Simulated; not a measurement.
# Lattice dynamics of ZnH2 (model cell, started as CdI2 type), part 2 of 3

How does ZnH2 (model cell, started as CdI2 type) vibrate, and is this structure a minimum?

DFT PBEsol, scalar-relativistic, plane waves, PAW.

So far. Step 4 (Tight relaxation): The largest force component left is 0.044 meV/Å and the pressure is -0.002 GPa, within the tolerances set. The cell now holds 9.33 Å³/atom. The relaxed cell has a = 2.737, c = 4.312 Å (conventional setting).

The structure was built from a prototype and need not be the compound's stable phase.

### Step 5. Linear response at the zone centre

The zone centre comes first: it holds the modes that light can see, as far as symmetry allows. The response to a homogeneous field gives the Born charges and the dielectric tensor, and its change with displacement the Raman tensors.

The input, input.yaml:

```yaml
crystal:
  lattice:
    - [2.7370947116, 0.0, 0.0]
    - [-1.3685473558, 2.3703935528, 0.0]
    - [0.0, 0.0, 4.3124488897]
  atoms:
    - { symbol: Zn, position: [0.0, 0.0, 0.0] }
    - { symbol: H, position: [0.3333333333, 0.6666666667, 0.2281829056] }
    - { symbol: H, position: [0.6666666667, 0.3333333333, 0.7718170944] }
kpoints:
  mp_grid: { grid: [12, 12, 6] }
hamiltonian:
  xc: pbesol
scf:
  occupations: { method: fixed }
output:
  eigenvalues: true
phonons:
  method: dfpt
  dielectric: true
  rigid_motions: translations
  raman: true
```

The run is started by

```bash
$ dft run input.yaml --threads 4 --pin off --max-ram 7168MiB --backend cpu --events-out ev --progress --plain --runs-dir out
```

Numbers of over 12 decimals in the logs are rounded to 6 here.

The log of the run:

```text
[...]
Crystal: 3 atoms, lattice volume = 27.979 Å³
Basis set: ecut = 420 eV, 537 PW (Γ), exchange–correlation on 40×40×60 points (8 copies of the dense FFT grid, shifted against one another)
Bands: 11, of which v1, the nominal top of the filled ones, is band 7 counted from 1 (6 counted from 0)
Symmetry: 12 space group operations
k-points: 242 of 864 (irreducible under 2 space group operations, time reversal used)
[...]
SCF iter   1: F=—  HF=-3311.408251 eV  |F-HF|=—  |Δ(HF+E_count)|=         —  Δρ=9.77e-3  dr2=1.35e-2  ethr=1.77e-3  ⟨swp⟩=4.8  Hψ=13674  notcnv=0  defer=469
[...]
SCF iter   8: F=-3311.404011 eV  HF=-3311.404011 eV  |F-HF|=9.09e-13  |Δ(HF+E_count)|=  2.46e-11  Δρ=3.41e-8  dr2=2.52e-13  ethr=1.00e-12  ⟨swp⟩=6.9  Hψ=14506  notcnv=0
SCF 1 converged in 8 iterations: F = -3311.404011 eV  dr2 = 2.52e-13
[...]
DFPT response loops at Γ: preconditioner auto → none (the input reference at scf.mixing.eps_inf says where Resta's filter doesn't serve); β = 0.50; Broyden in place of MSR1
── the response to a field inside a basis, on 16×16×10 k-points: an SCF that follows is theirs, and a resumed run solves both again ──
Bands: 8, of which v1, the nominal top of the filled ones, is band 7 counted from 1 (6 counted from 0)
k-points: 680
[...]
Eigensolver: Dense (680 Hₖ)
SCF iter   1: F=—  HF=-3311.406070 eV  |F-HF|=—  |Δ(HF+E_count)|=         —  Δρ=3.99e-4  dr2=9.09e-6  ethr=1.00e-1
[...]
SCF iter   6: F=-3311.406076 eV  HF=-3311.406076 eV  |F-HF|=2.73e-12  |Δ(HF+E_count)|=   1.36e-9  Δρ=6.98e-8  dr2=8.20e-13  ethr=5.87e-12
SCF 1 converged in 6 iterations: F = -3311.406076 eV  dr2 = 8.20e-13
[...]
SCF converged after 8 iterations
Free energy (F): -3311.404011 eV
[...]
Internal energy: -3311.404011 eV  (E = F + TS)
E sigma→0 (E₀):  -3311.404011 eV
Fermi energy:    4.302212 eV
[...]
--- Band table (eV; the first three rows and the last of 242) ---
  k-point 0: bands = [... 3 lower, -2.3100, -1.8555, -1.8555, 0.9784, 8.2918, 18.0669, 19.3689, 21.9201]
  k-point 1: bands = [... 3 lower, -2.3054, -1.8561, -1.8561, 0.4576, 9.2473, 17.9686, 19.1346, 22.0175]
  k-point 2: bands = [... 3 lower, -2.1941, -1.8574, -1.8574, -0.4871, 11.5037, 16.8106, 19.0795, 22.2312]
  k-point 241: bands = [... 3 lower, -2.1165, -1.8553, 0.3369, 3.6456, 8.3489, 8.5495, 11.6085, 12.9214]
--- Phonons (Γ-DFPT): 4 representative perturbations + reference, on 242 of 864 k-points (Σ response iterations 15) ---
  k mesh reduced under 2 symmetry operations, with k and −k counted as one. Each operation leaves every solved perturbation unchanged. A smaller set is not considered because the run solves the response to a homogeneous field
  ASR residual: 6.317e-6 → 0.000e0 eV/Å²; symmetrization residual: 3.146e-7 eV/Å²
  ASR residual per site (eV/Å²): 6.32e-6 8.19e-7 8.19e-7
  Γ frequencies (cm⁻¹): 0.00 0.00 0.00 417.03 417.03 932.82 989.34 989.34 1139.00
  ε∞ (high-frequency dielectric tensor):
        9.077849    -0.000000     0.000000
        0.000000     9.077849     0.000000
        0.000000     0.000000     3.833001
  ε⁰ (static dielectric tensor: ions relaxed, cell fixed):
       40.835492    -0.000000     0.000000
       -0.000000    40.835492    -0.000000
        0.000000    -0.000000     4.362008
  ε⁰ − ε∞ (ionic part):
       31.757643    -0.000000     0.000000
       -0.000000    31.757643    -0.000000
        0.000000    -0.000000     0.529007
  softest optical mode at Γ: 417.03 cm⁻¹; the repairs (sum rule, projections) moved no ω² at Γ by more than (0.99 cm⁻¹)²
  Born effective charges Z* (e; rows j = field, columns β = displacement):
    site 0:
         2.47827    0.00000    0.00000
         0.00000    2.47827    0.00000
        -0.00000    0.00000    0.71546
    site 1:
        -1.23913    0.00000    0.00000
        -0.00000   -1.23913   -0.00000
        -0.00000   -0.00000   -0.35773
    site 2:
        -1.23913    0.00000    0.00000
        -0.00000   -1.23913   -0.00000
         0.00000   -0.00000   -0.35773
  Z* charge neutrality: 1.683e-3 e pre-enforcement
  solved inside a basis spanned on kpoints, on 16×16×10 k-points transformed towards the longest dipole: ε∞ is read to err by 2.7e-2, Z* by 1.4e-2 e (field_mesh: kpoints solves on kpoints); Z* is corrected for what the basis lacks
  Raman tensors (in the event stream and the table raman_tensors.tsv): an entry may err by 4.6e-2 Å², one of the second-order susceptibility by 1.0e-19 pm/V (basis, points and sum rule); their sum over the sites missed zero by 1.776e-15 Å² ahead of its enforcement
  optical modes at Γ without the LO–TO term, one row a degenerate level:
      ω (cm⁻¹)  modes    IR ((D/Å)²/amu)  static Raman (Å⁴/amu)  depolarisation
        417.03      2           144.9065                 0.0000               —
        932.82      1             6.0386                 0.0000               —
        989.34      2             0.0000              2792.7526           0.750
       1139.00      1             0.0000               688.6780           0.142
  optical modes at Γ + LO–TO along q̂ = [1.0000, 0.0000, 0.0000]:
      ω (cm⁻¹)  modes    IR ((D/Å)²/amu)  static Raman (Å⁴/amu)  depolarisation
        417.03      1            72.4532                 0.0000               —
        884.49      1            72.4532                 0.0000               —
        932.82      1             6.0386                 0.0000               —
        989.34      2             0.0000              2792.7526           0.750
       1139.00      1             0.0000               688.6780           0.142
  optical modes at Γ + LO–TO along q̂ = [0.0000, 1.0000, 0.0000]:
      ω (cm⁻¹)  modes    IR ((D/Å)²/amu)  static Raman (Å⁴/amu)  depolarisation
        417.03      1            72.4532                 0.0000               —
        884.49      1            72.4532                 0.0000               —
        932.82      1             6.0386                 0.0000               —
        989.34      2             0.0000              2792.7526           0.750
       1139.00      1             0.0000               688.6780           0.142
  optical modes at Γ + LO–TO along q̂ = [0.0000, 0.0000, 1.0000]:
      ω (cm⁻¹)  modes    IR ((D/Å)²/amu)  static Raman (Å⁴/amu)  depolarisation
        417.03      2           144.9065                 0.0000               —
        989.34      2             0.0000              2792.7526           0.750
        995.11      1             6.0386                 0.0000               —
       1139.00      1             0.0000               688.6780           0.142
```

Run time: 8 min. Hardware: 4 threads of Arm Neoverse N1, shared host; peak memory 2.5 GiB; 23 min of CPU time.

Reading the cycles: dr2 is the Hartree energy of the density residual (eV), the measure of convergence; HF is the Harris–Foulkes estimate of the energy, which meets the free energy F at convergence.

This step gave:

```
sum-rule residual before enforcement                    : 6.32e-6 eV/Å²
miss of the charge sum rule                             : 0.001683 e
estimated error of the dielectric tensor                : 0.02695
estimated error of the Born charges                     : 0.01384 e
point group                                             : -3m
highest optical mode at the zone centre (no LO-TO term) : 1139 cm⁻¹
lowest optical zone-centre mode                         : 417.0 cm⁻¹
mean high-frequency dielectric constant                 : 7.330
largest Born charge (third of the trace)                : 1.891 e
mean static dielectric constant                         : 28.68
top of the zone-centre spectrum with the field          : 1139 cm⁻¹
```

Without the LO-TO term. Patterns of degenerate modes are one choice out of their space. Modes at Γ, with each element's share of the kinetic energy:

```tsv
mode	frequency (cm⁻¹)	symmetry	Zn %	H %
1	0.0	acoustic	97	3
2	0.0	acoustic	97	3
3	0.0	acoustic	97	3
4	417.0	Eu	3	97
5	417.0	Eu	3	97
6	932.8	A2u	3	97
7	989.3	Eg	0	100
8	989.3	Eg	0	100
9	1139.0	A1g	0	100
```

Displacements in mode 5 (417.0 cm⁻¹), the largest set to 1:
```
Zn1 -0.03  0.00  0.00
H2   1.00  0.00  0.00
H3   1.00  0.00  0.00
```

Displacements in mode 9 (1139.0 cm⁻¹), the largest set to 1:
```
Zn1  0.00  0.00  0.00
H2   0.00  0.00  1.00
H3   0.00  0.00 -1.00
```

Optical modes at the zone centre, without and with the macroscopic field of the longitudinal modes; each column is sorted by frequency, so a row need not hold one and the same mode. Modes with and without the field, by row:

```tsv
rank among optical modes	no field (cm⁻¹)	q along (1, 0, 0) (cm⁻¹)	q along (0, 0, 1) (cm⁻¹)
1	417	417	417
2	417	884.5	417
3	932.8	932.8	989.3
4	989.3	989.3	989.3
5	989.3	989.3	995.1
6	1139	1139	1139
```

Born charge (rows field, columns displacement) (e), principal values of the symmetric part by kind of site:

```tsv
atom	atoms with these values	low	middle	high	mean
Zn1	1	0.72	2.48	2.48	1.89
H2	2	-1.24	-1.24	-0.36	-0.95
```

In full for Zn1:

```
2.48 0.00 0.00
0.00 2.48 0.00
0.00 0.00 0.72
```

High-frequency dielectric tensor:

```
9.08 0.00 0.00
0.00 9.08 0.00
0.00 0.00 3.83
```

Static dielectric tensor (ions relaxed, fixed cell):

```
40.84  0.00  0.00
 0.00 40.84  0.00
 0.00  0.00  4.36
```

Transverse modes. Lines of the infrared spectrum (strongest = 100):

```tsv
position (cm⁻¹)	label	relative intensity
417	Eu	100
933	A2u	4.2
989	Eg	0.0
1139	A1g	0.0
```

Activity x (w_L - w)^4 (n + 1)/w, 532 nm, 300 K; modes without the macroscopic field alone. Lines of the Raman spectrum (strongest = 100):

```tsv
position (cm⁻¹)	label	relative intensity
417	Eu	0.0
933	A2u	0.0
989	Eg	100
1139	A1g	21
```

Before it was imposed, the acoustic sum rule was missed by 6.3e-6 eV/Å² and the charge sum rule by 0.0017 e. Small misses are needed for a sound result but don't prove that mesh and cutoff are converged. The lowest optical mode is real, 417 cm⁻¹.

(Continued in part 3 of 3.)

[Logs are printed without paths, hosts, clocks, repeated set-up lines and the standing remarks that a program may print on its own settings, such as how far it seeks lower states.]

[Hosts, paths, dates, database ids (printed as entryN), source tags and the programs' standing remarks are cut or masked in the printed files.]
